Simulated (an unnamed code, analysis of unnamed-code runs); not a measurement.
**BN (P6_3/mmc): the host for defect calculations**

Aim: the runs on the perfect crystal BN (P6_3/mmc) that a defect calculation needs first.

Program: the unnamed code. Level of theory: plane-wave PAW DFT, PBEsol; single point of the host's primitive cell on a dense mesh, in the first sound run; inputs show where later runs differ. Results are calculated unless marked as measured.

### Step 1. The structure

Symmetry: P6_3/mmc, No. 194, hexagonal system. The conventional cell has a = 2.504 Å, b = 2.504 Å, c = 6.661 Å, α = 90.00°, β = 90.00°, γ = 120.00°. Nearest to B lie 3 N at 1.45 Å. N has 3 B at 1.45 Å nearest. Farther neighbours and most contacts between anions are not listed.

### Step 2. Primitive cell on a dense mesh

A dense mesh gives the host's converged energy, against which the supercell's sampling is tested.

dense/input.yaml

```yaml
crystal:
  lattice:
    - [2.504, 0.0, 0.0]
    - [-1.252, 2.168528, 0.0]
    - [0.0, 0.0, 6.661]
  atoms:
    - { symbol: B, position: [0.3333333333, 0.6666666667, 0.25] }
    - { symbol: B, position: [0.6666666667, 0.3333333333, 0.75] }
    - { symbol: "N", position: [0.6666666667, 0.3333333333, 0.25] }
    - { symbol: "N", position: [0.3333333333, 0.6666666667, 0.75] }
basis:
  ecutwfc: 420
  xc_grid: 2
hamiltonian:
  xc: pbesol
kpoints:
  mp_grid: { grid: [13, 13, 4] }
scf:
  occupations: { method: fermi_dirac, width: 0.01 }
  max_iter: 80
```

The run is started by

```bash
$ dft run input.yaml --threads 4 --pin off --max-ram 18841MiB --backend cpu --events-out ev --progress --plain --runs-dir out
```

Numbers of over 12 decimals in the logs are rounded to 6 here.

What it wrote:

```text
Engine: dft, aarch64-unknown-linux-gnu
Pseudopotentials: kind: paw
Pseudopotential: B, paw, valence charge 3, recommended cutoff 420 eV (normal), B.paw
Pseudopotential: N, paw, valence charge 5, recommended cutoff 420 eV (normal), N.paw
Functional definition: PBEsol
  exchange = pbesol_x
  correlation = pbesol_c
Crystal: 4 atoms, lattice volume = 36.169 Å³
Basis set: ecut = 420 eV, 713 PW (Γ), exchange–correlation on 36×36×90 points (8 copies of the dense FFT grid, shifted against one another)
Bands: 12, of which v1, the nominal top of the filled ones, is band 8 counted from 1 (7 counted from 0)
Symmetry: 24 space group operations
Space group: P63/mmc (ITA 194), of the structure as read, at distance tolerance 3.3e-5 Å
k-points: 63 of 676
Non-local potential: B, projectors of the file, l = 0: 2, l = 1: 2, l = 2: 1
Non-local potential: N, projectors of the file, l = 0: 2, l = 1: 2, l = 2: 1
PAW form: soft (Blöchl's): semilocal exchange-correlation on the pseudo side does not see the compensation charge
PAW frozen core: B, regenerated for the run's functional, and the local potential with it (the file was generated under x = pbe(κ = 0.804, μ = 0.219515), c = pbe(β = 0.066725))
PAW frozen core: N, regenerated for the run's functional, and the local potential with it (the file was generated under x = pbe(κ = 0.804, μ = 0.219515), c = pbe(β = 0.066725))
PAW one-centre angular grid: B, 110 points (default); XC on 64 Gauss nodes
PAW one-centre angular grid: N, 110 points (default); XC on 64 Gauss nodes
Initial density: superposition of atomic densities (neutral atoms: chi_scale 0, normalization atom), corrected by the library's trained network
Initial wavefunctions: pseudopotential atomic-orbital guess
Functional: x = pbesol(κ = 0.804, μ = 0.123457), c = pbesol(β = 0.046)
SCF iter   1: F=—  HF=-1067.560616 eV  |F-HF|=—  |Δ(HF+E_count)|=         —  Δρ=8.62e-3  dr2=2.42e-2  ethr=1.77e-3  ⟨swp⟩=6.3  Hψ=4715  notcnv=0
preconditioner: auto → none  [insulator: Δε(μ)=4.100 eV  Ē_g=15.669 eV  σ=0.010 eV  W_gap=1.00  n_scr=4 (ndim 8)  ℏωp=24.7 eV  f_vac=0.023  D(μ)=0.00/eV (n_scr^D=0)  ε∞_Penn≈3.5]
SCF iter   2: F=—  HF=-1067.554773 eV  |F-HF|=—  |Δ(HF+E_count)|=   5.84e-3  Δρ=3.05e-3  dr2=2.34e-3  ethr=1.51e-4  ⟨swp⟩=2.7  Hψ=1952  notcnv=0
SCF iter   3: F=—  HF=-1067.554222 eV  |F-HF|=—  |Δ(HF+E_count)|=   5.50e-4  Δρ=8.42e-4  dr2=1.62e-4  ethr=1.46e-5  ⟨swp⟩=2.1  Hψ=1415  notcnv=0
SCF iter   4: F=—  HF=-1067.554306 eV  |F-HF|=—  |Δ(HF+E_count)|=   8.37e-5  Δρ=1.34e-4  dr2=2.95e-6  ethr=1.01e-6  ⟨swp⟩=2.6  Hψ=1451  notcnv=0
SCF iter   5: F=—  HF=-1067.554310 eV  |F-HF|=—  |Δ(HF+E_count)|=   4.34e-6  Δρ=1.47e-5  dr2=3.55e-8  ethr=1.84e-8  ⟨swp⟩=2.3  Hψ=1156  notcnv=0
SCF iter   6: F=-1067.554310 eV  HF=-1067.554310 eV  |F-HF|=1.00e-9  |Δ(HF+E_count)|=   6.30e-8  Δρ=1.12e-6  dr2=2.59e-10  ethr=2.22e-10  ⟨swp⟩=1.0  Hψ=2228  notcnv=0
SCF 1 converged in 6 iterations: F = -1067.554310 eV  dr2 = 2.59e-10
  greatest PAW one-centre occupation: 0.795 electrons in one spin orbital (limit 2), on the N atom at site 3 (counted from 0), in its partial waves of l = 0
SCF converged after 6 iterations
Free energy (F): -1067.554310 eV
Harris-Foulkes:  -1067.554310 eV  (|F-HF|=1.00e-9)
Internal energy: -1067.554310 eV  (E = F + TS)
E sigma→0 (E₀):  -1067.554310 eV
Fermi energy:    6.771697 eV
--- Per-component energies (eV) ---
  E_band       = -39.716879
  E_kinetic    = 365.568509
  E_local      = -694.039248  (includes V_loc(G=0)·N_el)
  E_nonlocal   = 116.003947
  E_hartree    = 223.032725
  E_xc         = -182.452453
  E_vxc        = -227.363715  (∫ρ·V_xc dr)
  E_paw        = -397.860247  (= ΣΔE_a)
  E_vpaw       = -45.952197  (= ΣTr[D̂ρ^β])
  E_aug_tail   = 0.000197  (compensation charges beyond the density's cutoff)
  E_ewald      = -497.893361
  E_core_change = 0.085620  (= ΣΔE_core)
  E_smearing   = -0.000000  (= −TS)
  E_closure    = 0.000000  (closes the sum)
  Σ components = -1067.554310   (vs F -1067.554310, Δ=0.00e0)
```

Run time: 0.92 s. Hardware: 4 threads of Arm Neoverse V2, shared host; peak memory 0.28 GiB.

The column dr2 measures how far the density is from self-consistency, as an energy; F and HF (Harris–Foulkes) agree once it is small.

[end of part 1 of 4]

[Logs are printed without paths, hosts, clocks, repeated set-up lines and the standing remarks that a program may print on its own settings, such as how far it seeks lower states.]

[Hosts, paths, dates, database ids (printed as entryN), source tags and the programs' standing remarks are cut or masked in the printed files.]

[Runs of the host that timed out are not shown.]

[For some hosts the program warned that the k-mesh of the response run may be too coarse for force constants and the static dielectric constant; such warnings are not always shown.]
